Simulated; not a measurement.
# Ta(110) / 1 layer Mo(110) / Ta(110): conductance against the thread count

Wanted: the least effort in the thread count that serves for the transmission of Ta(110) / 1 layer Mo(110) / Ta(110).

Method: plane-wave DFT, PBE, PAW files; ballistic transport by layer matching (Landauer), zero bias.

## Step 1: Set-up

The cell holds 10 atoms: 9 Ta and 1 Mo. Cell: a = 2.860 Å, b = 2.860 Å, c = 23.038 Å, α = 90.0°, β = 90.0°, γ = 109.5°. It derives from Ta and Mo. Regions: lead, 9 atoms (9 Ta); films, 1 atom (1 Mo). The structure is stacked along c, and the current runs across the ab planes.

Coordinates:

```cif
data_structure
_symmetry_space_group_name_H-M 'P 1'
_symmetry_Int_Tables_number 1
_cell_length_a 2.8601
_cell_length_b 2.8601
_cell_length_c 23.0379
_cell_angle_alpha 90.000
_cell_angle_beta 90.000
_cell_angle_gamma 109.471
_cell_volume 177.68
loop_
_atom_site_label
_atom_site_type_symbol
_atom_site_fract_x
_atom_site_fract_y
_atom_site_fract_z
_atom_site_occupancy
Ta1 Ta 0.00000 0.00000 0.05068 1
Ta2 Ta 0.50000 0.50000 0.15205 1
Ta3 Ta 0.00000 0.00000 0.25341 1
Ta4 Ta 0.50000 0.50000 0.35478 1
Mo5 Mo 0.00000 0.00000 0.44932 1
Ta6 Ta 0.50000 0.50000 0.54385 1
Ta7 Ta 0.00000 0.00000 0.64522 1
Ta8 Ta 0.50000 0.50000 0.74659 1
Ta9 Ta 0.00000 0.00000 0.84795 1
Ta10 Ta 0.50000 0.50000 0.94932 1
```

## Step 2: Rung 1

This rung of a ladder sets the thread count to 1. Energies from -0.27 to 0.27 eV in steps of 0.036 eV cover the slope of the Fermi function at 300 K, so the program can form a conductance.

Contents of input.yaml:

```yaml
crystal:
  lattice:
    - [1.65128, -2.3352625713, 0.0]
    - [1.65128, 2.3352625713, 0.0]
    - [0.0, 0.0, 23.0379326637]
  atoms:
    - { symbol: Ta, position: [0.0, 0.0, 0.0506829889] }
    - { symbol: Ta, position: [0.5, 0.5, 0.1520489667] }
    - { symbol: Ta, position: [0.0, 0.0, 0.2534149445] }
    - { symbol: Ta, position: [0.5, 0.5, 0.3547809224] }
    - { symbol: Mo, position: [0.0, 0.0, 0.4493170111] }
    - { symbol: Ta, position: [0.5, 0.5, 0.5438530998] }
    - { symbol: Ta, position: [0.0, 0.0, 0.6452190776] }
    - { symbol: Ta, position: [0.5, 0.5, 0.7465850555] }
    - { symbol: Ta, position: [0.0, 0.0, 0.8479510333] }
    - { symbol: Ta, position: [0.5, 0.5, 0.9493170111] }
kpoints:
  mp_grid: { grid: [12, 12, 2] }
hamiltonian:
  xc: pbe
scf:
  occupations: { method: fermi_dirac, width: 0.1 }
output:
  transmission:
    leads: [[0, 1]]
    kmesh: [18, 18]
    e_range: [-0.27, 0.27]
    de: 0.036
```

Started as:

```bash
> dft run input.yaml --threads 1 --pin off --max-ram 12288MiB --backend cpu --events-out ev --progress --plain --runs-dir out
```

Numbers of over 12 decimals in the logs are rounded to 6 here.

Log:

```text
Engine: dft, aarch64-unknown-linux-gnu
Pseudopotentials: kind: paw
Pseudopotential: Ta, paw, valence charge 13, recommended cutoff 420 eV (normal), Ta.paw
Pseudopotential: Mo, paw, valence charge 14, recommended cutoff 420 eV (normal), Mo.paw
Functional definition: PBE
  parameter kappa = 0.804
  parameter beta = 0.066725
  exchange = pbe_x(kappa = kappa, mu = beta*pi^2/3)
  correlation = pbe_c(beta = beta)
Crystal: 10 atoms, lattice volume = 177.676 Å³
Basis set: ecut = 420 eV, 3467 PW (Γ)
Bands: 79, of which v1, the nominal top of the filled ones, is band 66 counted from 1 (65 counted from 0)
Symmetry: 8 space group operations
Space group: Cmmm (ITA 65), of the structure as read, at distance tolerance 5.6e-5 Å
k-points: 86 of 288
Non-local potential: Ta, projectors of the file, l = 0: 3, l = 1: 2, l = 2: 2, l = 3: 1
Non-local potential: Mo, projectors of the file, l = 0: 3, l = 1: 2, l = 2: 2, l = 3: 1
PAW form: soft (Blöchl's): semilocal exchange-correlation on the pseudo side does not see the compensation charge
PAW one-centre angular grid: Ta, 590 points (default); XC on 64 Gauss nodes
PAW one-centre angular grid: Mo, 590 points (default); XC on 64 Gauss nodes
Initial density: superposition of atomic densities (neutral atoms: chi_scale 0, normalization atom), corrected by the library's trained network
Initial wavefunctions: pseudopotential atomic-orbital guess
Functional: x = pbe(κ = 0.804, μ = 0.219515), c = pbe(β = 0.066725)
SCF iter   1: F=—  HF=-94346.647726 eV  |F-HF|=—  |Δ(HF+E_count)|=         —  Δρ=3.92e-3  dr2=1.50e0  ethr=1.77e-3  ⟨swp⟩=5.6  Hψ=26437  notcnv=0  defer=16
preconditioner: auto → Kerker (q_TF=auto, 2.593 Å⁻¹)  [metal: Δε(μ)=0.003 eV  Ē_g=4.269 eV  σ=0.100 eV  W_gap=0.01  n_scr=54 (ndim 8)  ℏωp=19.9 eV  f_vac=0.000  D(μ)=12.65/eV (n_scr^D=144)]
SCF iter   2: F=—  HF=-94346.638750 eV  |F-HF|=—  |Δ(HF+E_count)|=   8.98e-3  Δρ=2.04e-3  dr2=3.69e-1  ethr=1.14e-3  ⟨swp⟩=1.0  Hψ=7829  notcnv=0  defer=19
SCF iter   3: F=—  HF=-94346.636482 eV  |F-HF|=—  |Δ(HF+E_count)|=   2.27e-3  Δρ=3.15e-4  dr2=3.78e-4  ethr=2.82e-4  ⟨swp⟩=1.0  Hψ=6711  notcnv=0  defer=19
SCF iter   4: F=—  HF=-94346.636474 eV  |F-HF|=—  |Δ(HF+E_count)|=   8.16e-6  Δρ=5.35e-5  dr2=7.23e-5  ethr=2.89e-7  ⟨swp⟩=2.0  Hψ=8263  notcnv=0  defer=19
SCF iter   5: F=—  HF=-94346.636472 eV  |F-HF|=—  |Δ(HF+E_count)|=   2.11e-6  Δρ=1.02e-5  dr2=1.99e-7  ethr=5.52e-8  ⟨swp⟩=1.0  Hψ=6749  notcnv=0  defer=20
SCF iter   6: F=-94346.636472 eV  HF=-94346.636472 eV  |F-HF|=4.39e-9  |Δ(HF+E_count)|=   1.15e-8  Δρ=1.63e-6  dr2=6.81e-9  ethr=7.63e-11  ⟨swp⟩=8.3  Hψ=19688  notcnv=0
SCF 1 converged in 6 iterations: F = -94346.636472 eV  dr2 = 6.81e-9
  greatest PAW one-centre occupation: 0.999 electrons in one spin orbital (limit 2), on the Ta atom at site 7 (counted from 0), in its partial waves of l = 0
transmission: 355 of 3549 steps passed
transmission: 710 of 3549 steps passed
[...]
transmission: 3549 of 3549 steps passed
SCF converged after 6 iterations
Free energy (F): -94346.636472 eV
Harris-Foulkes:  -94346.636472 eV  (|F-HF|=4.39e-9)
Internal energy: -94346.221630 eV  (E = F + TS)
E sigma→0 (E₀):  -94346.429051 eV
Entropy (-TS):   -0.414842 eV (-41.484 meV/atom)
Fermi energy:    18.832387 eV
--- Per-component energies (eV) ---
  E_band       = -987.224861
  E_kinetic    = 3737.344846
  E_local      = -5991.388140  (includes V_loc(G=0)·N_el)
  E_nonlocal   = 277.544577
  E_hartree    = 2108.925594
  E_xc         = -2150.592629
  E_vxc        = -2066.743470  (∫ρ·V_xc dr)
  E_paw        = -78771.779900  (= ΣΔE_a)
  E_vpaw       = -1161.834872  (= ΣTr[D̂ρ^β])
  E_aug_tail   = 0.001379  (compensation charges beyond the density's cutoff)
  E_ewald      = -13556.277357
  E_smearing   = -0.414842  (= −TS)
  E_closure    = -0.000000  (closes the sum)
  Σ components = -94346.636472   (vs F -94346.636472, Δ=0.00e0)
--- Band table (eV; the first three rows and the last of 86) ---
  k-point 0: bands = [... 62 lower, 19.1347, 19.1690, 19.2714, 19.4535, 19.4868, 19.5265, 19.5302, 19.7410, ... 9 higher]
  k-point 1: bands = [... 62 lower, 18.9767, 19.1161, 19.2923, 19.3767, 19.4013, 19.4855, 19.5413, 19.6682, ... 9 higher]
  k-point 2: bands = [... 62 lower, 18.9898, 19.1753, 19.1978, 19.2031, 19.3509, 19.3753, 19.4297, 19.6838, ... 9 higher]
  k-point 85: bands = [... 62 lower, 19.7354, 19.9043, 20.0376, 20.0636, 20.2741, 20.6023, 20.9608, 21.0644, ... 9 higher]
--- Transmission ---
  basis      : 67 plane waves across, 39 finite elements along
  points     : 91, standing for a mesh of 18 x 18
  filling    : by the input's occupations and mesh, since the crystals that have channels conduct as metals do. If one of these is a semiconductor, that mesh has misplaced its level
  energies   : 16 from -0.270000 to 0.270000 eV about the Fermi level, 0.036000 eV apart; the leads are filled to 0.000000 eV, and channels, transmission and decay are at 0.018000 eV
  crystal 0  : Ta1, at the sites [0, 1], period 2.3353 Å, over 21.02 Å; its Hamiltonian steps by up to 1.0 meV
    offset         : up to 0.0000 Å between an atom of the period and one for which it stands
    filled         : 7.3 meV over the level at which it is neutral
    channels       : 1.750000e0 a spin
    conductance    : 1.7657e15 S/m² at 300 K; may be off by some 0.0 % by where its bands' edges are placed, 9.5 % from the k-mesh, 0.3 % from the distance to neutral
    slowest decay  : 0.0173 /Å at (-0.2778, 0.1111)
  junction   : crystal 0 to crystal 0, -0.70 to 20.00 Å
    transmission   : 1.266965e0 a spin
    conductance    : 1.2884e15 S/m² at 300 K (1.2948e15 on every other point, 1.2873e15 on every other energy)
    error estimate : 0.1 % from the energy spacing and 0.0 % from band edges of the leads and from resonances (wavevectors taken as independent; lower de), 7.9 % from the k-mesh, 0.2 % from the steps of its leads' Hamiltonians or their offsets (lay more layers), 0.5 % from the distance to neutral
    resistance     : 2.0990e-4 Ω µm² beyond half of each lead's own
```

It took 6.5 min on 1 thread of Arm Neoverse N1, shared host; peak memory 0.92 GiB.

Reading the cycles: dr2 is the Hartree energy of the density residual (eV), the measure of convergence; HF is the Harris–Foulkes estimate of the energy, which meets the free energy F at convergence.

This step gave:

```yaml
free_energy: -94346.6365 eV
energy_at_zero_smearing: -94346.4291 eV
fermi_energy: 18.83 eV
cell_area: 7.712 Å²
step_of_the_lead_s_potential: 1 meV
ballistic_conductance_of_the_lead: 1.77e15 S/m²
estimated_errors_of_the_lead_s_conductance: 0, 9.5, 0.3 % (band edges, k-mesh, distance from neutral)
lead_conductance_per_cell: 1.758 G₀
conductance_of_the_junction: 1.29e15 S/m²
junction_conductance_per_cell: 1.282 G₀
estimated_errors_of_the_junction_s_conductance: 0.1, 0, 7.9, 0.2, 0.5 % (energy step, band edges, k-mesh, leads' steps, distance from neutral)
area_resistance_that_the_stack_adds_contact_term_taken_off_spin_by_spin: 0.2099 fΩ m²
```

Per spin. Transmission, zone mean against energy, zero at the Fermi level:

```csv
energy (eV),"transmission, zone mean"
-0.270,1.42
-0.234,1.44
-0.198,1.43
-0.162,1.37
-0.126,1.35
-0.090,1.33
-0.054,1.32
-0.018,1.31
0.018,1.27
0.054,1.23
0.090,1.21
0.126,1.19
0.162,1.16
0.198,1.12
0.234,1.08
0.270,1.06
```

Per spin. Table of open channels, zone mean, lead by energy, zero at the Fermi level:

| energy (eV) | open channels, zone mean, lead |
| --- | --- |
| -0.270 | 2.05 |
| -0.234 | 2.02 |
| -0.198 | 2.02 |
| -0.162 | 1.90 |
| -0.126 | 1.84 |
| -0.090 | 1.81 |
| -0.054 | 1.78 |
| -0.018 | 1.78 |
| 0.018 | 1.75 |
| 0.054 | 1.71 |
| 0.090 | 1.68 |
| 0.126 | 1.60 |
| 0.162 | 1.55 |
| 0.198 | 1.50 |
| 0.234 | 1.40 |
| 0.270 | 1.33 |

Transmission over k1 and k2. At -0.0180 eV from the Fermi level (the log's summary may quote the solved energy on the other side of it).

Values, 12 rows by 16 columns, each cell a mean:
```
1.85 1.81 1.55 1.04 0.60 0.43 1.02 1.68 1.75 1.87 2.08 1.59 0.98 1.22 1.77 1.97
1.56 1.32 1.25 0.87 0.72 1.20 0.32 0.47 1.43 1.58 2.12 1.58 0.99 1.00 1.22 1.60
0.95 0.75 0.69 0.80 0.86 1.09 0.90 0.37 0.32 0.54 1.09 1.09 0.99 0.99 0.99 0.99
1.38 0.33 1.11 1.18 1.11 1.33 1.47 1.68 1.44 1.64 1.69 1.57 1.15 1.38 1.88 1.63
1.93 1.51 0.35 0.20 0.79 1.56 2.31 2.07 1.72 1.96 2.03 1.59 0.91 1.42 2.02 1.95
1.86 1.76 1.37 0.49 0.52 1.51 1.91 1.57 1.58 1.64 1.82 1.41 0.45 0.87 1.58 1.80
1.93 1.90 1.77 1.00 0.82 1.64 2.01 1.86 1.62 1.92 2.21 1.53 0.57 0.07 0.82 1.73
1.90 2.03 2.25 1.51 1.23 1.73 1.93 1.91 1.75 2.10 1.83 1.39 1.08 0.99 0.95 0.63
0.95 0.98 0.98 0.99 0.99 1.22 1.23 0.84 0.62 0.71 1.05 1.10 0.89 0.84 0.53 0.57
1.33 1.26 1.01 0.99 0.99 1.38 1.68 0.94 0.79 0.05 0.60 1.15 0.82 0.79 1.01 1.05
1.85 1.93 1.63 1.10 0.98 1.84 2.19 1.80 1.68 1.42 0.71 0.65 0.62 1.06 1.65 1.79
1.88 1.91 1.73 1.27 0.96 1.56 1.95 1.91 1.83 1.89 1.68 1.01 0.88 1.23 1.69 1.87
```
Columns: k1 (b1) from -0.5 to 0.444; rows upwards: k2 (b2) from -0.5 to 0.444.

The lead's potential steps by 1 meV from period to period, small in itself. The program estimates the junction's conductance to 7.9 % from the k-mesh, 0.5 % from the leads' distance from neutral and 0.2 % from their steps.

By hand: 1/G − 1/G_lead = 1/1.288 − 1/1.766 = 0.210 fΩ m² with G in 10¹⁵ S/m².

## Step 3: Rung 2

This rung of a ladder sets the thread count to 2.

input.yaml is that of step 2.

Started as:

```bash
> dft run input.yaml --threads 2 --pin off --max-ram 12288MiB --backend cpu --events-out ev --progress --plain --runs-dir out
```

Log:

```text
[...]
Crystal: 10 atoms, lattice volume = 177.676 Å³
Basis set: ecut = 420 eV, 3467 PW (Γ)
Bands: 79, of which v1, the nominal top of the filled ones, is band 66 counted from 1 (65 counted from 0)
Symmetry: 8 space group operations
[...]
k-points: 86 of 288
[...]
--- Transmission ---
  basis      : 67 plane waves across, 39 finite elements along
  points     : 91, standing for a mesh of 18 x 18
[...]
filled         : 7.3 meV over the level at which it is neutral
    channels       : 1.750000e0 a spin
[...]
slowest decay  : 0.0173 /Å at (-0.2778, 0.1111)
  junction   : crystal 0 to crystal 0, -0.70 to 20.00 Å
    transmission   : 1.266966e0 a spin
[...]
resistance     : 2.0990e-4 Ω µm² beyond half of each lead's own
[key lines of the parts left out:]
SCF converged after 6 iterations
Free energy (F): -94346.636472 eV
Fermi energy:    18.832387 eV
```

Run time: 5 min. Hardware: 2 threads; peak memory 1 GiB; 6.8 min of CPU time.

Per spin. The transmission, zone mean by energy, zero at the Fermi level:

```
energy (eV)  transmission, zone mean
     -0.270                     1.42
     -0.234                     1.44
     -0.198                     1.43
     -0.162                     1.37
     -0.126                     1.35
     -0.090                     1.33
     -0.054                     1.32
     -0.018                     1.31
      0.018                     1.27
      0.054                     1.23
      0.090                     1.21
      0.126                     1.19
      0.162                     1.16
      0.198                     1.12
      0.234                     1.08
      0.270                     1.06
```

The conductance of the junction is 1.3e15 S/m², 0 % under the 1.3e15 S/m² of the last finished run, within the error estimates, leads' steps apart, of 7.9 and 7.9 %.

## Step 4: Rung 3

This rung of a ladder sets the thread count to 4.

input.yaml is that of step 3.

Started as:

```bash
> dft run input.yaml --threads 4 --pin off --max-ram 12288MiB --backend cpu --events-out ev --progress --plain --runs-dir out
```

Log:

```text
[...]
Crystal: 10 atoms, lattice volume = 177.676 Å³
Basis set: ecut = 420 eV, 3467 PW (Γ)
Bands: 79, of which v1, the nominal top of the filled ones, is band 66 counted from 1 (65 counted from 0)
Symmetry: 8 space group operations
[...]
k-points: 86 of 288
[...]
--- Transmission ---
  basis      : 67 plane waves across, 39 finite elements along
  points     : 91, standing for a mesh of 18 x 18
[...]
filled         : 7.3 meV over the level at which it is neutral
    channels       : 1.750000e0 a spin
[...]
slowest decay  : 0.0173 /Å at (-0.2778, 0.1111)
  junction   : crystal 0 to crystal 0, -0.70 to 20.00 Å
    transmission   : 1.266965e0 a spin
[...]
resistance     : 2.0990e-4 Ω µm² beyond half of each lead's own
[key lines of the parts left out:]
SCF converged after 6 iterations
Free energy (F): -94346.636472 eV
Fermi energy:    18.832387 eV
```

Wall time 1.9 min (4 threads); peak memory 1.1 GiB; 6.7 min of CPU time.

Per spin. The transmission, zone mean by energy, zero at the Fermi level:

```csv
energy (eV),"transmission, zone mean"
-0.270,1.42
-0.234,1.44
-0.198,1.43
-0.162,1.37
-0.126,1.35
-0.090,1.33
-0.054,1.32
-0.018,1.31
0.018,1.27
0.054,1.23
0.090,1.21
0.126,1.19
0.162,1.16
0.198,1.12
0.234,1.08
0.270,1.06
```

The conductance of the junction is 1.3e15 S/m², 0 % under the 1.3e15 S/m² of the last finished run, within the error estimates, leads' steps apart, of 7.9 and 7.9 %.

## Step 5: Rung 4

This rung of a ladder sets the thread count to 8.

input.yaml is that of step 4.

Started as:

```bash
> dft run input.yaml --threads 8 --pin off --max-ram 12288MiB --backend cpu --events-out ev --progress --plain --runs-dir out
```

Log:

```text
[...]
Crystal: 10 atoms, lattice volume = 177.676 Å³
Basis set: ecut = 420 eV, 3467 PW (Γ)
Bands: 79, of which v1, the nominal top of the filled ones, is band 66 counted from 1 (65 counted from 0)
Symmetry: 8 space group operations
[...]
k-points: 86 of 288
[...]
--- Transmission ---
  basis      : 67 plane waves across, 39 finite elements along
  points     : 91, standing for a mesh of 18 x 18
[...]
filled         : 7.3 meV over the level at which it is neutral
    channels       : 1.750000e0 a spin
[...]
slowest decay  : 0.0173 /Å at (-0.2778, 0.1111)
  junction   : crystal 0 to crystal 0, -0.70 to 20.00 Å
    transmission   : 1.266966e0 a spin
[...]
resistance     : 2.0990e-4 Ω µm² beyond half of each lead's own
[key lines of the parts left out:]
SCF converged after 6 iterations
Free energy (F): -94346.636472 eV
Fermi energy:    18.832387 eV
```

Run time: 67 s. Hardware: 8 threads; peak memory 1.3 GiB.

Per spin. Transmission, zone mean against energy, zero at the Fermi level:

(Unchanged from step 3.)

The conductance of the junction is 1.3e15 S/m², 0 % under the 1.3e15 S/m² of the last finished run, within the error estimates, leads' steps apart, of 7.9 and 7.9 %.

## Step 6: The ladder

Times are wall times on the hardware named with each run. The series side by side:

| no. | rung | conductance of the junction (S/m²) | area resistance that the stack adds (contact term taken off, spin by spin) (fΩ m²) | time | memory (GiB) |
| --- | --- | --- | --- | --- | --- |
| 1 | 1 | 1.29e15 | 0.2099 | 6.5 min | 0.92 |
| 2 | 2 | 1.29e15 | 0.2099 | 5 min | 1.0 |
| 3 | 4 | 1.29e15 | 0.2099 | 1.9 min | 1.1 |
| 4 | 8 | 1.29e15 | 0.2099 | 67 s | 1.3 |

The runs together. The transmission, zone mean, 1 = 2 = 4 = 8 by energy, zero at the Fermi level:

| energy (eV) | transmission, zone mean, 1 = 2 = 4 = 8 |
| --- | --- |
| -0.270 | 1.42 |
| -0.234 | 1.44 |
| -0.198 | 1.43 |
| -0.162 | 1.37 |
| -0.126 | 1.35 |
| -0.090 | 1.33 |
| -0.054 | 1.32 |
| -0.018 | 1.31 |
| 0.018 | 1.27 |
| 0.054 | 1.23 |
| 0.090 | 1.21 |
| 0.126 | 1.19 |
| 0.162 | 1.16 |
| 0.198 | 1.12 |
| 0.234 | 1.08 |
| 0.270 | 1.06 |

## Step 7: Results

```
conductance, thread count 1 : 1.288×10¹⁵ S/m²
conductance, thread count 2 : 1.288×10¹⁵ S/m²
conductance, thread count 4 : 1.288×10¹⁵ S/m²
conductance, thread count 8 : 1.288×10¹⁵ S/m²
```

What this shows: Over the ladder the conductance spans 0 %. From 1 to 8 threads the wall time goes from 6.5 min to 67 s, a factor of 5.8; the host was shared, so this is rough. The conductance moves by 0 % at most.

[Logs are printed without paths, hosts, clocks, repeated set-up lines and the standing remarks that a program may print on its own settings, such as how far it seeks lower states.]

[Hosts, paths, dates, database ids (printed as entryN), source tags and the programs' standing remarks are cut or masked in the printed files.]
